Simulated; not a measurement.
# S on Mo(110): change of the work function, part 2 of 4

How does S on the hollow site change the work function of Mo(110) as the layer fills?

Plane-wave DFT, PBE, built-in PAW.

So far, work function, upper face (eV): step 2 (the clean slab) 4.60.

## 3. The covered slab, k-mesh 4×4×1, coverage 0.111 ML

System of this step: Mo36S (S/Mo(110)). The cell holds 37 atoms: 36 Mo and 1 S. Its edges and angles: a = 8.184 Å, b = 8.184 Å, c = 26.819 Å, α = 90.0°, β = 90.0°, γ = 70.5°. Vacuum lies along c.

The clean slab as it ended is repeated in the plane and the adsorbate is set on one face; the cell's size fixes the coverage, and the k-mesh shrinks with it to keep the sampling density about even. Adsorbate and upper layers relax, since the dipole depends on the height.

File input.yaml:

```yaml
crystal:
  lattice:
    - [6.6821590821, -4.725, 0.0]
    - [6.6821590821, 4.725, 0.0]
    - [0.0, 0.0, 26.819186382]
  atoms:
    - { symbol: Mo, position: [0.0, 0.0, 0.3355806501] }
    - { symbol: Mo, position: [0.1666666667, 0.1666666667, 0.4186326237] }
    - { symbol: Mo, position: [0.0, 0.0, 0.502513608] }
    - { symbol: Mo, position: [0.1666666667, 0.1666666667, 0.5825366077] }
    - { symbol: Mo, position: [0.0, 0.3333333333, 0.3355806501] }
    - { symbol: Mo, position: [0.1666666667, 0.5, 0.4186326237] }
    - { symbol: Mo, position: [0.0, 0.3333333333, 0.502513608] }
    - { symbol: Mo, position: [0.1666666667, 0.5, 0.5825366077] }
    - { symbol: Mo, position: [0.0, 0.6666666667, 0.3355806501] }
    - { symbol: Mo, position: [0.1666666667, 0.8333333333, 0.4186326237] }
    - { symbol: Mo, position: [0.0, 0.6666666667, 0.502513608] }
    - { symbol: Mo, position: [0.1666666667, 0.8333333333, 0.5825366077] }
    - { symbol: Mo, position: [0.3333333333, 0.0, 0.3355806501] }
    - { symbol: Mo, position: [0.5, 0.1666666667, 0.4186326237] }
    - { symbol: Mo, position: [0.3333333333, 0.0, 0.502513608] }
    - { symbol: Mo, position: [0.5, 0.1666666667, 0.5825366077] }
    - { symbol: Mo, position: [0.3333333333, 0.3333333333, 0.3355806501] }
    - { symbol: Mo, position: [0.5, 0.5, 0.4186326237] }
    - { symbol: Mo, position: [0.3333333333, 0.3333333333, 0.502513608] }
    - { symbol: Mo, position: [0.5, 0.5, 0.5825366077] }
    - { symbol: Mo, position: [0.3333333333, 0.6666666667, 0.3355806501] }
    - { symbol: Mo, position: [0.5, 0.8333333333, 0.4186326237] }
    - { symbol: Mo, position: [0.3333333333, 0.6666666667, 0.502513608] }
    - { symbol: Mo, position: [0.5, 0.8333333333, 0.5825366077] }
    - { symbol: Mo, position: [0.6666666667, 0.0, 0.3355806501] }
    - { symbol: Mo, position: [0.8333333333, 0.1666666667, 0.4186326237] }
    - { symbol: Mo, position: [0.6666666667, 0.0, 0.502513608] }
    - { symbol: Mo, position: [0.8333333333, 0.1666666667, 0.5825366077] }
    - { symbol: Mo, position: [0.6666666667, 0.3333333333, 0.3355806501] }
    - { symbol: Mo, position: [0.8333333333, 0.5, 0.4186326237] }
    - { symbol: Mo, position: [0.6666666667, 0.3333333333, 0.502513608] }
    - { symbol: Mo, position: [0.8333333333, 0.5, 0.5825366077] }
    - { symbol: Mo, position: [0.6666666667, 0.6666666667, 0.3355806501] }
    - { symbol: Mo, position: [0.8333333333, 0.8333333333, 0.4186326237] }
    - { symbol: Mo, position: [0.6666666667, 0.6666666667, 0.502513608] }
    - { symbol: Mo, position: [0.8333333333, 0.8333333333, 0.5825366077] }
    - { symbol: S, position: [0.28, 0.28, 0.6644193499] }
kpoints:
  mp_grid: { grid: [4, 4, 1] }
hamiltonian:
  xc: pbe
scf:
  occupations: { method: fermi_dirac, width: 0.1 }
  convergence: { dr2_threshold: 1.0e-08 }
efield:
  axis: 3
  dipole_correction: true
  ramp_position: 0.97
  ramp_width: 0.06
relax:
  f_tol: 0.02
  max_steps: 60
  constraints:
    - { sites: [0, 1, 4, 5, 8, 9, 12, 13, 16, 17, 20, 21, 24, 25, 28, 29, 32, 33] }
output:
  write_potential: true
  write_density: true
  volumetric_format: npy
```

On the command line:

```console
> dft run input.yaml --threads 4 --pin off --max-ram 16384MiB --backend cpu --events-out ev --progress --plain --runs-dir out
```

Numbers of over 12 decimals in the logs are rounded to 6 here.

The log of the run:

```text
[...]
Crystal: 37 atoms, lattice volume = 1693.535 Å³
Basis set: ecut = 420 eV, 33141 PW (Γ), exchange–correlation on 120×120×360 points (8 copies of the dense FFT grid, shifted against one another)
Bands: 306, of which v1, the nominal top of the filled ones, is band 255 counted from 1 (254 counted from 0)
Symmetry: 2 space group operations
[...]
k-points: 7 of 16 (time reversal used)
[...]
SCF iter   1: F=—  HF=-179299.157179 eV  |F-HF|=—  |Δ(HF+E_count)|=         —  Δρ=4.16e-3  dr2=1.92e0  ethr=1.77e-3  p=-0.056 e·Å  D=-6.02e-3 V/Å  ΔV_dip=0.16 eV  dr2_dipole=2.04e-1  V_vac-E_F(+/−)=4.98/4.82 eV  ⟨swp⟩=9.9  Hψ=10857  notcnv=0
[...]
SCF iter  10: F=-179299.100641 eV  HF=-179299.100641 eV  |F-HF|=1.41e-8  |Δ(HF+E_count)|=   4.20e-8  Δρ=3.48e-7  dr2=4.48e-9  ethr=1.96e-12  p=-0.129 e·Å  D=-1.38e-2 V/Å  ΔV_dip=0.37 eV  dr2_dipole=1.90e-10  V_vac-E_F(+/−)=5.05/4.68 eV  ⟨swp⟩=10.6  Hψ=15068  notcnv=0
SCF 1 converged in 10 iterations: F = -179299.100641 eV  dr2 = 4.48e-9
[...]
relax step   1: F+E_penalty+E_count = -179299.10064101 eV  Δ(F+E_penalty+E_count) = +0.000e0 eV  max|allowed force component| = 3.185e0 eV/Å  Δτ_max = 0.0000 Å  (10 SCF iters, accepted)
[...]
SCF iter  10: F=-179299.809596 eV  HF=-179299.809596 eV  |F-HF|=1.06e-8  |Δ(HF+E_count)|=   1.99e-8  Δρ=2.50e-7  dr2=1.74e-9  ethr=1.96e-12  p=-0.071 e·Å  D=-7.57e-3 V/Å  ΔV_dip=0.20 eV  dr2_dipole=1.95e-11  V_vac-E_F(+/−)=4.88/4.68 eV  ⟨swp⟩=10.6  Hψ=15066  notcnv=0
SCF 2 converged in 10 iterations: F = -179299.809596 eV  dr2 = 1.74e-9
relax step   2: F+E_penalty+E_count = -179299.80959623 eV  Δ(F+E_penalty+E_count) = -7.090e-1 eV  max|allowed force component| = 1.723e0 eV/Å  Δτ_max = 0.1949 Å  (10 SCF iters, accepted)
SCF iter   1: F=—  HF=-179300.030949 eV  |F-HF|=—  |Δ(HF+E_count)|=         —  Δρ=2.22e-3  dr2=1.21e-1  ethr=3.59e-4  p=-0.071 e·Å  D=-7.57e-3 V/Å  ΔV_dip=0.20 eV  dr2_dipole=1.50e-3  V_vac-E_F(+/−)=4.88/4.68 eV  ⟨swp⟩=6.0  Hψ=5011  notcnv=0
[...]
SCF iter   9: F=-179300.007807 eV  HF=-179300.007807 eV  |F-HF|=1.71e-8  |Δ(HF+E_count)|=   5.31e-8  Δρ=4.06e-7  dr2=5.93e-9  ethr=1.96e-12  p=-0.030 e·Å  D=-3.23e-3 V/Å  ΔV_dip=0.09 eV  dr2_dipole=2.02e-10  V_vac-E_F(+/−)=4.76/4.68 eV  ⟨swp⟩=11.1  Hψ=15795  notcnv=0
SCF 3 converged in 9 iterations: F = -179300.007807 eV  dr2 = 5.93e-9
[...]
relax step   3: F+E_penalty+E_count = -179300.00780736 eV  Δ(F+E_penalty+E_count) = -1.982e-1 eV  max|allowed force component| = 3.281e-1 eV/Å  Δτ_max = 0.1947 Å  (9 SCF iters, accepted)
[...]
relax step   4: F+E_penalty+E_count = -179300.03874907 eV  Δ(F+E_penalty+E_count) = -3.094e-2 eV  max|allowed force component| = 2.394e-1 eV/Å  Δτ_max = 0.1266 Å  (9 SCF iters, accepted)
[...]
relax step   5: F+E_penalty+E_count = -179300.07106435 eV  Δ(F+E_penalty+E_count) = -3.232e-2 eV  max|allowed force component| = 1.099e-1 eV/Å  Δτ_max = 0.2000 Å  (9 SCF iters, accepted)
[...]
relax step   6: F+E_penalty+E_count = -179300.08468144 eV  Δ(F+E_penalty+E_count) = -1.362e-2 eV  max|allowed force component| = 5.183e-2 eV/Å  Δτ_max = 0.2000 Å  (9 SCF iters, accepted)
[...]
relax step   7: F+E_penalty+E_count = -179300.08731226 eV  Δ(F+E_penalty+E_count) = -2.631e-3 eV  max|allowed force component| = 2.136e-2 eV/Å  Δτ_max = 0.0861 Å  (8 SCF iters, accepted)
SCF iter   1: F=—  HF=-179300.086397 eV  |F-HF|=—  |Δ(HF+E_count)|=         —  Δρ=2.09e-4  dr2=1.20e-3  ethr=1.97e-6  p=-0.006 e·Å  D=-6.54e-4 V/Å  ΔV_dip=0.02 eV  dr2_dipole=4.40e-5  V_vac-E_F(+/−)=4.70/4.68 eV  ⟨swp⟩=3.3  Hψ=4085  notcnv=0
[...]
SCF iter   7: F=-179300.087503 eV  HF=-179300.087503 eV  |F-HF|=1.09e-8  |Δ(HF+E_count)|=   4.39e-8  Δρ=2.64e-7  dr2=1.70e-9  ethr=1.96e-12  p=-0.006 e·Å  D=-6.01e-4 V/Å  ΔV_dip=0.02 eV  dr2_dipole=3.86e-11  V_vac-E_F(+/−)=4.70/4.68 eV  ⟨swp⟩=10.3  Hψ=14621  notcnv=0
SCF 8 converged in 7 iterations: F = -179300.087503 eV  dr2 = 1.70e-9
relax step   8: F+E_penalty+E_count = -179300.08750274 eV  Δ(F+E_penalty+E_count) = -1.905e-4 eV  max|allowed force component| = 7.034e-3 eV/Å  Δτ_max = 0.0173 Å  (7 SCF iters, accepted)
NSCF: frozen V_eff on 7 k-points
[...]
SCF converged after 7 iterations
Free energy (F): -179300.087503 eV
[...]
Internal energy: -179299.061426 eV  (E = F + TS)
E sigma→0 (E₀):  -179299.574464 eV
Entropy (-TS):   -1.026076 eV (-27.732 meV/atom)
Fermi energy:    4.099283 eV
Dipole field:    D = -0.000603 V/Å  (p = -0.005648 e·Å, saw-weighted, corrected)
Work function:   Φ+ = 4.6967 eV   Φ− = 4.6805 eV
[...]
--- Forces (eV/Å), atoms counted from 1 ---
  atom   1  Mo    -0.02130891     0.00000000     0.53175854
  atom   2  Mo     0.02745497    -0.00000000    -0.43648759
  atom   3  Mo    -0.00129673     0.00000000     0.00167866
  atom   4  Mo    -0.00689029     0.00000000    -0.00256478
  atom   5  Mo    -0.01790749    -0.02120235     0.49586077
  atom   6  Mo     0.00042789    -0.01215979    -0.45519665
  atom   7  Mo     0.00073800     0.00118790     0.00090462
  atom   8  Mo    -0.00086837     0.00018631    -0.00181894
  atom   9  Mo     0.00022262    -0.03079676     0.49047653
  atom  10  Mo     0.13114725     0.00073220    -0.57892409
  atom  11  Mo     0.00078885     0.00127434     0.00059330
  atom  12  Mo    -0.00092093     0.00038119    -0.00015258
  atom  13  Mo    -0.01790749     0.02120235     0.49586077
  atom  14  Mo     0.00042789     0.01215979    -0.45519665
  atom  15  Mo     0.00073800    -0.00118790     0.00090462
  atom  16  Mo    -0.00086837    -0.00018631    -0.00181894
  atom  17  Mo    -0.00016996     0.00000000     0.50312443
  atom  18  Mo    -0.02709823     0.00000000    -0.43516035
  atom  19  Mo     0.00167435    -0.00000000     0.00310008
  atom  20  Mo     0.00703445    -0.00000000    -0.00156416
  atom  21  Mo     0.01796367    -0.02090518     0.49577287
  atom  22  Mo    -0.13080249    -0.00142009    -0.57901179
  atom  23  Mo    -0.00077168     0.00139399     0.00014018
  atom  24  Mo    -0.00100426    -0.00110921     0.00130927
  atom  25  Mo     0.00022262     0.03079676     0.49047653
  atom  26  Mo     0.13114725    -0.00073220    -0.57892409
  atom  27  Mo     0.00078885    -0.00127434     0.00059330
  atom  28  Mo    -0.00092093    -0.00038119    -0.00015258
  atom  29  Mo     0.01796367     0.02090518     0.49577287
  atom  30  Mo    -0.13080249     0.00142009    -0.57901179
  atom  31  Mo    -0.00077168    -0.00139399     0.00014018
  atom  32  Mo    -0.00100426     0.00110921     0.00130927
  atom  33  Mo     0.02142857    -0.00000000     0.53189833
  atom  34  Mo    -0.00091848     0.00000000    -0.43633061
  atom  35  Mo     0.00045663    -0.00000000    -0.00030545
  atom  36  Mo     0.00010738    -0.00000000     0.00419374
  atom  37  S      0.00149490    -0.00000000    -0.00324577
  max |Σ_I F_I| component: 5.23e-6 eV/Å
--- Band table (eV; the first three rows and the last of 7) ---
  k-point 0: bands = [... 251 lower, 3.9822, 4.0747, 4.1960, 4.2420, 4.3873, 4.4048, 4.4706, 4.6054, ... 47 higher]
  k-point 1: bands = [... 251 lower, 4.0015, 4.0084, 4.2136, 4.2867, 4.3572, 4.4132, 4.4394, 4.4902, ... 47 higher]
  k-point 2: bands = [... 251 lower, 4.0112, 4.0713, 4.0776, 4.1057, 4.1578, 4.2371, 4.2974, 4.3852, ... 47 higher]
  k-point 6: bands = [... 251 lower, 3.5878, 3.6072, 3.6225, 3.6731, 3.6761, 3.8164, 3.8654, 3.9242, ... 47 higher]
--- Relaxed structure (8 steps of the walk, 8 accepted, 0 SCFs on fresh bases) ---
  F+E_penalty+E_count = -179300.08750274 eV   max|allowed force component| = 7.034e-3 eV/Å
  atoms:
    - { symbol: Mo, position: [0.0, 0.0, 0.3355806501] }
    - { symbol: Mo, position: [0.1666666667, 0.1666666667, 0.4186326237] }
    - { symbol: Mo, position: [0.00173692, 0.00173692, 0.502887] }
    - { symbol: Mo, position: [0.169467, 0.169467, 0.585484] }
    - { symbol: Mo, position: [0.0, 0.333333, 0.3355806501] }
    - { symbol: Mo, position: [0.166667, 0.5, 0.4186326237] }
    - { symbol: Mo, position: [0.000598053, 0.334611, 0.503144] }
    - { symbol: Mo, position: [0.157074, 0.509680, 0.583051] }
    - { symbol: Mo, position: [-5.551115123125783e-17, 0.666667, 0.3355806501] }
    - { symbol: Mo, position: [0.166667, 0.8333333333, 0.4186326237] }
    - { symbol: Mo, position: [-0.00274726, 0.669432, 0.500880] }
    - { symbol: Mo, position: [0.167715, 0.836385, 0.582566] }
    - { symbol: Mo, position: [0.333333, 0.0, 0.3355806501] }
    - { symbol: Mo, position: [0.5, 0.166667, 0.4186326237] }
    - { symbol: Mo, position: [0.334611, 0.000598053, 0.503144] }
    - { symbol: Mo, position: [0.509680, 0.157074, 0.583051] }
    - { symbol: Mo, position: [0.333333, 0.333333, 0.3355806501] }
    - { symbol: Mo, position: [0.5, 0.5, 0.4186326237] }
    - { symbol: Mo, position: [0.333324, 0.333324, 0.502205] }
    - { symbol: Mo, position: [0.497236, 0.497236, 0.585465] }
    - { symbol: Mo, position: [0.3333333333, 0.666667, 0.3355806501] }
    - { symbol: Mo, position: [0.500000, 0.833333, 0.4186326237] }
    - { symbol: Mo, position: [0.332078, 0.666081, 0.503148] }
    - { symbol: Mo, position: [0.498997, 0.830348, 0.582556] }
    - { symbol: Mo, position: [0.666667, -5.551115123125783e-17, 0.3355806501] }
    - { symbol: Mo, position: [0.8333333333, 0.166667, 0.4186326237] }
    - { symbol: Mo, position: [0.669432, -0.00274726, 0.500880] }
    - { symbol: Mo, position: [0.836385, 0.167715, 0.582566] }
    - { symbol: Mo, position: [0.666667, 0.3333333333, 0.3355806501] }
    - { symbol: Mo, position: [0.833333, 0.500000, 0.4186326237] }
    - { symbol: Mo, position: [0.666081, 0.332078, 0.503148] }
    - { symbol: Mo, position: [0.830348, 0.498997, 0.582556] }
    - { symbol: Mo, position: [0.6666666667, 0.6666666667, 0.3355806501] }
    - { symbol: Mo, position: [0.8333333333, 0.8333333333, 0.4186326237] }
    - { symbol: Mo, position: [0.664946, 0.664946, 0.502897] }
    - { symbol: Mo, position: [0.833365, 0.833365, 0.580960] }
    - { symbol: S, position: [0.332919, 0.332919, 0.647144] }
```

Wall time 25 min (4 threads of Arm Neoverse V1, shared host); peak memory 9.4 GiB; 1.7 h of CPU time.

Relaxation path:

| step | energy less that of the first step (eV) | largest force component (eV/Å) |
| --- | --- | --- |
| 1 | 0.0000 | 3.1847 |
| 2 | -0.7090 | 1.7233 |
| 3 | -0.9072 | 0.3281 |
| 4 | -0.9381 | 0.2394 |
| 5 | -0.9704 | 0.1099 |
| 6 | -0.9840 | 0.0518 |
| 7 | -0.9867 | 0.0214 |
| 8 | -0.9869 | 0.0070 |

Forces are held to the 2 operations that the run works with; a distortion that breaks them can't arise in this run.

The atoms that moved most (Å):

| atom | dx | dy | dz | length |
| --- | --- | --- | --- | --- |
| S37 | 0.707 | 0.000 | -0.463 | 0.845 |
| Mo8 | 0.001 | 0.091 | 0.014 | 0.092 |
| Mo16 | 0.001 | -0.091 | 0.014 | 0.092 |
| Mo4 | 0.037 | 0.000 | 0.079 | 0.087 |
| Mo20 | -0.037 | 0.000 | 0.079 | 0.087 |
| Mo27 | 0.000 | -0.026 | -0.044 | 0.051 |
| Mo11 | 0.000 | 0.026 | -0.044 | 0.051 |
| Mo36 | 0.000 | 0.000 | -0.042 | 0.042 |

Final coordinates:

```xyz
37
Lattice="6.6822 -4.7250 0.0000 6.6822 4.7250 0.0000 0.0000 0.0000 26.8192" Properties=species:S:1:pos:R:3
Mo    0.0000    0.0000    9.0000
Mo    2.2274    0.0000   11.2274
Mo    0.0232    0.0000   13.4870
Mo    2.2648    0.0000   15.7022
Mo    2.2274    1.5750    9.0000
Mo    4.4548    1.5750   11.2274
Mo    2.2399    1.5782   13.4939
Mo    4.4554    1.6661   15.6369
Mo    4.4548    3.1500    9.0000
Mo    6.6822    3.1500   11.2274
Mo    4.4549    3.1760   13.4332
Mo    6.7096    3.1595   15.6240
Mo    2.2274   -1.5750    9.0000
Mo    4.4548   -1.5750   11.2274
Mo    2.2399   -1.5782   13.4939
Mo    4.4554   -1.6661   15.6369
Mo    4.4548    0.0000    9.0000
Mo    6.6822    0.0000   11.2274
Mo    4.4546    0.0000   13.4687
Mo    6.6452    0.0000   15.7017
Mo    6.6822    1.5750    9.0000
Mo    8.9095    1.5750   11.2274
Mo    6.6699    1.5782   13.4940
Mo    8.8829    1.5656   15.6237
Mo    4.4548   -3.1500    9.0000
Mo    6.6822   -3.1500   11.2274
Mo    4.4549   -3.1760   13.4332
Mo    6.7096   -3.1595   15.6240
Mo    6.6822   -1.5750    9.0000
Mo    8.9095   -1.5750   11.2274
Mo    6.6699   -1.5782   13.4940
Mo    8.8829   -1.5656   15.6237
Mo    8.9095    0.0000    9.0000
Mo   11.1369    0.0000   11.2274
Mo    8.8866    0.0000   13.4873
Mo   11.1374    0.0000   15.5809
S     4.4492    0.0000   17.3559
```

Numbers from this step:

```
energy at zero smearing   : -179299.5745 eV
work function, upper face : 4.697 eV
dipole along the normal   : -0.005648 e·Å
```

Running mean over 2.227 Å of the planar mean; the ramp of the sawtooth is left out. Table of electron's electrostatic potential energy less the Fermi level by z:

z (Å), electron's electrostatic potential energy less the Fermi level (eV) and a bar from the least value:
```
      3.5        4.7 ##############################
      4.0        4.7 ##############################
      4.5        4.7 ##############################
      5.0        4.7 ##############################
      5.5        4.6 ##############################
      6.0        4.5 ##############################
      6.5        4.2 #############################
      7.0        3.2 ############################
      7.5       -0.1 ######################
      8.0       -6.0 ############
      8.5      -10.8 ####
      9.0      -12.4 ##
      9.5      -12.6 #
     10.0      -12.7 #
     10.5      -12.8 #
     11.0      -12.9 #
     11.5      -12.9 #
     12.0      -12.7 #
     12.5      -12.7 #
     13.0      -12.8 #
     13.5      -13.0 #
     14.0      -13.3 
     14.5      -13.5 
     15.0      -13.2 
     15.5      -12.8 #
     16.0      -11.9 ###
     16.5       -8.3 #########
     17.0       -2.6 ##################
     17.5        1.6 #########################
     18.0        3.2 ############################
     18.5        4.0 #############################
     19.0        4.5 ##############################
     19.5        4.6 ##############################
     20.0        4.7 ##############################
     20.5        4.7 ##############################
     21.0        4.7 ##############################
     21.5        4.7 ##############################
     22.0        4.7 ##############################
     22.5        4.7 ##############################
     23.0        4.7 ##############################
     23.5        4.7 ##############################
```

The relaxation took 8 steps and lowered the energy by 0.99 eV; the largest force on the free atoms ends at 0.0070 eV/Å.

The covered face has 4.70 eV, +0.10 eV against the clean one; the bare back face has moved by -0.02 eV, a measure of how thin the slab is.

[end of part 2 of 4]

[Logs are printed without paths, hosts, clocks, repeated set-up lines and the standing remarks that a program may print on its own settings, such as how far it seeks lower states.]

[Hosts, paths, dates, database ids (printed as entryN), source tags and the programs' standing remarks are cut or masked in the printed files.]

[Maps of the electrostatic potential energy from the program leave out the sawtooth potential of an applied field or a dipole correction, so their vacuum need not be flat; planar profiles and work functions include it.]
